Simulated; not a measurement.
# RbSbS3 (model cell, started as cubic perovskite with Sb in the octahedra): phonon inputs changed, part 2 of 2

Which inputs matter for the phonons of RbSbS3 (model cell, started as cubic perovskite with Sb in the octahedra), and which break the run?

DFT PBEsol, scalar-relativistic, plane waves, PAW; PAW set soft_1.

So far, highest frequency on the path or at a solved wavevector (cm⁻¹): step 3 (the dispersion) 270.

The structure was built from a prototype and need not be the compound's stable phase.

### 4. Test: a path without a q mesh

The change under test: a path without a q mesh. Against the base run the input also has a cap on SCF iterations.

This step: DFT PBEsol, scalar-relativistic, plane waves, PAW.

input.yaml reads:

```yaml
crystal:
  lattice:
    - [5.0714313962, 0.0, 0.0]
    - [0.0, 5.0714313962, 0.0]
    - [0.0, 0.0, 5.0714313962]
  atoms:
    - { symbol: Rb, position: [0.0, 0.0, 0.0] }
    - { symbol: Sb, position: [0.5, 0.5, 0.5] }
    - { symbol: S, position: [0.5, 0.5, 0.0] }
    - { symbol: S, position: [0.5, 0.0, 0.5] }
    - { symbol: S, position: [0.0, 0.5, 0.5] }
kpoints:
  mp_grid: { grid: [8, 8, 8] }
hamiltonian:
  xc: pbesol
  pseudopotentials: { kind: paw, paw: { folder: soft_1 }, xc_functional: pbe }
scf:
  occupations: { method: methfessel_paxton, width: 0.2 }
  max_iter: 100
output:
  eigenvalues: true
phonons:
  method: dfpt
  qpath: { path: [[0, 0, 0], [0.5, 0, 0]], npoints: 10 }
```

The run is started by

```sh
dft run input.yaml --threads 8 --pin off --max-ram 16384MiB --backend cpu --events-out ev --progress --plain --runs-dir out
```

Numbers of over 12 decimals in the logs are rounded to 6 here.

Log:

```text
Error: invalid value for `phonons.qpath`: set with method: dfpt but no qmesh — the dispersion is interpolated from the force constants that qmesh's solves give; without qmesh the run has at most the zone centre's force constants, and it interpolates nothing from them; set qmesh ([4, 4, 4], say), the mesh of wave vectors that is solved, alongside qpath
```

The job ended after 0.02 s (8 threads of Arm Neoverse V2, shared host; peak memory 0.031 GiB).

The input was rejected at the start.

The program's message: “Error: invalid value for `phonons.qpath`: set with method: dfpt but no qmesh — the dispersion is interpolated from the force constants that qmesh's solves give; without qmesh the run has at most the z …”

The fault put into the input: a path without a q mesh.

### 5. Test: response accuracy high

The change under test: response accuracy high. The key sets when the response loops end.

This step: DFT PBEsol, scalar-relativistic, plane waves, PAW; PAW set soft_1.

input.yaml, the sections that differ from step 4:

```yaml
scf:
  occupations: { method: methfessel_paxton, width: 0.2 }
phonons:
  method: dfpt
  qmesh: [2, 2, 2]
  temperatures: { t_max: 1000, t_step: 50 }
  qpath:
    path:
      - [[0.0, 0.0, 0.0], [0.0, 0.5, 0.0], [0.5, 0.5, 0.0], [0.0, 0.0, 0.0], [0.5, 0.5, 0.5], [0.0, 0.5, 0.0]]
      - [[0.5, 0.5, 0.5], [0.5, 0.5, 0.0]]
    npoints: 10
  response_accuracy: high
# crystal, kpoints, hamiltonian, output: as in step 4
```

Log:

```text
[...]
Crystal: 5 atoms, lattice volume = 130.434 Å³
Basis set: ecut = 420 eV, 2517 PW (Γ), exchange–correlation on 72×72×72 points (8 copies of the dense FFT grid, shifted against one another)
Bands: 26, of which v1, the nominal top of the filled ones, is band 21 counted from 1 (20 counted from 0)
Symmetry: 48 space group operations
k-points: 35 of 512
[...]
SCF iter   1: F=—  HF=-12282.881126 eV  |F-HF|=—  |Δ(HF+E_count)|=         —  Δρ=3.30e-2  dr2=3.92e0  ethr=3.10e-3  ⟨swp⟩=7.3  Hψ=4844  notcnv=0
[...]
SCF iter  12: F=-12281.318281 eV  HF=-12281.318281 eV  |F-HF|=3.64e-12  |Δ(HF+E_count)|=  2.33e-10  S|Δr|=    0.00e0  Δρ=5.36e-8  dr2=4.33e-12  ethr=1.00e-12  ⟨swp⟩=10.7  Hψ=6825  notcnv=0
SCF 1 converged in 12 iterations: F = -12281.318281 eV  dr2 = 4.33e-12
[...]
SCF iter   5: F=-12281.318281 eV  HF=-12281.318281 eV  |F-HF|=3.64e-12  |Δ(HF+E_count)|=  1.46e-11  S|Δr|=    0.00e0  Δρ=5.39e-8  dr2=4.33e-12  ethr=1.00e-12  ⟨swp⟩=4.4  Hψ=3556  notcnv=0
SCF 2 converged in 5 iterations: F = -12281.318281 eV  dr2 = 4.33e-12
[...]
SCF converged after 12 iterations
[...]
Free energy (F): -12281.318281 eV
[...]
Internal energy: -12281.320559 eV  (E = F + TS)
E sigma→0 (E₀):  -12281.318850 eV
Entropy (-TS):   0.002279 eV (0.456 meV/atom)
Fermi energy:    5.352366 eV
[...]
--- Band table (eV; the first three rows and the last of 35) ---
  k-point 0: bands = [... 17 lower, 4.6660, 4.6660, 4.8534, 4.8534, 4.8534, 9.9656, 10.5503, 10.5503, ... 1 higher]
  k-point 1: bands = [... 17 lower, 4.5984, 4.5993, 4.7738, 4.8057, 4.8057, 10.2181, 10.6221, 10.7927, ... 1 higher]
  k-point 2: bands = [... 17 lower, 4.4126, 4.4487, 4.6976, 4.7281, 4.7281, 10.7003, 10.8298, 10.9702, ... 1 higher]
  k-point 34: bands = [... 17 lower, 4.0075, 5.7565, 5.7565, 5.7565, 6.7422, 6.7422, 6.7422, 9.0167, ... 1 higher]
[...]
ASR residual: 1.471e-5 → 0.000e0 eV/Å²; symmetrization residual: 5.955e-8 eV/Å²
  ASR residual per site (eV/Å²): 1.47e-5 2.71e-6 1.03e-5 1.03e-5 1.03e-5
[...]
--- Phonons (arbitrary-q DFPT): 4 irreducible q on the 2×2×2 mesh ---
[...]
interpolated dispersion: 62 rows × 15 modes
[...]
```

Run time: 2 min. Hardware: 8 threads; peak memory 1.4 GiB; 15 min of CPU time.

This step gave:

| Quantity | Value |
| --- | --- |
| sum-rule residual before enforcement | 1.47e-5 eV/Å² |

Frequencies (cm⁻¹) solved at each irreducible wavevector; negative means imaginary. Frequencies by wavevector, by row:

| q in reciprocal lattice units | star | mode 1 | mode 2 | mode 3 | mode 4 | mode 13 | mode 14 | mode 15 |
| --- | --- | --- | --- | --- | --- | --- | --- | --- |
| 0 0 0 | 1 | -79.3 | -79.3 | -79.3 | -4.8 | 199.7 | 199.7 | 199.7 |
| 0 0 -0.5 | 3 | -125.8 | -112 | -74.2 | -74.2 | 212.1 | 212.1 | 243.2 |
| 0 -0.5 -0.5 | 3 | -120.3 | -120.3 | -73.8 | -73.8 | 218.5 | 224.3 | 245.3 |
| -0.5 -0.5 -0.5 | 1 | -71.6 | -71.6 | -71.6 | -62.2 | 219.5 | 219.5 | 270 |

Patterns of degenerate modes are one choice out of their space. Modes at Γ, with each element's share of the kinetic energy (negative means imaginary):

| mode | frequency (cm⁻¹) | symmetry | Rb % | Sb % | S % |
| --- | --- | --- | --- | --- | --- |
| 1 | -79.3 | T1u | 3 | 42 | 55 |
| 2 | -79.3 | T1u | 3 | 42 | 55 |
| 3 | -79.3 | T1u | 3 | 42 | 55 |
| 4 | -4.8 | T2u | 0 | 0 | 100 |
| 5 | -4.8 | T2u | 0 | 0 | 100 |
| 6 | -4.8 | T2u | 0 | 0 | 100 |
| 7 | 0.0 | acoustic | 28 | 40 | 32 |
| 8 | 0.0 | acoustic | 28 | 40 | 32 |
| 9 | 0.0 | acoustic | 28 | 40 | 32 |
| 10 | 75.5 | T1u | 69 | 7 | 24 |
| 11 | 75.5 | T1u | 69 | 7 | 24 |
| 12 | 75.5 | T1u | 69 | 7 | 24 |
| 13 | 199.7 | T1u | 0 | 11 | 89 |
| 14 | 199.7 | T1u | 0 | 11 | 89 |
| 15 | 199.7 | T1u | 0 | 11 | 89 |

With response accuracy high the modes on the same q mesh, paired by rank, move by less than 0.1 cm⁻¹.

### 6. What came out

```yaml
highest_optical_mode_at_the_zone_centre_no_lo_to_term_base: 200 cm⁻¹
lowest_optical_zone_centre_mode_base: -79.3 cm⁻¹
highest_optical_mode_at_the_zone_centre_no_lo_to_term_response_accuracy_high: 200 cm⁻¹
lowest_optical_zone_centre_mode_response_accuracy_high: -79.3 cm⁻¹
```

With a path without a q mesh the run was refused at the start: a path without a q mesh. With response accuracy high the modes on the same q mesh, paired by rank, move by less than 0.1 cm⁻¹. The base run itself has imaginary modes: it ran to its end, but the structure is not a minimum. With no gap, or one that is small against the smearing, the frequencies hang on the k mesh and the smearing, most of all near Kohn anomalies. Spin-orbit coupling is left out, which can matter for the heavy elements here. The PAW files were made for PBE and serve the other functionals too. A phonon run warned that its eigensolver left some bands unconverged in a pass. The starting cell was built on a prototype and not taken from a measurement, so the phase need not exist. These are harmonic frequencies at zero temperature: anharmonic shifts, linewidths and thermal expansion are left out.

[Logs are printed without paths, hosts, clocks, repeated set-up lines and the standing remarks that a program may print on its own settings, such as how far it seeks lower states.]

[Hosts, paths, dates, database ids (printed as entryN), source tags and the programs' standing remarks are cut or masked in the printed files.]
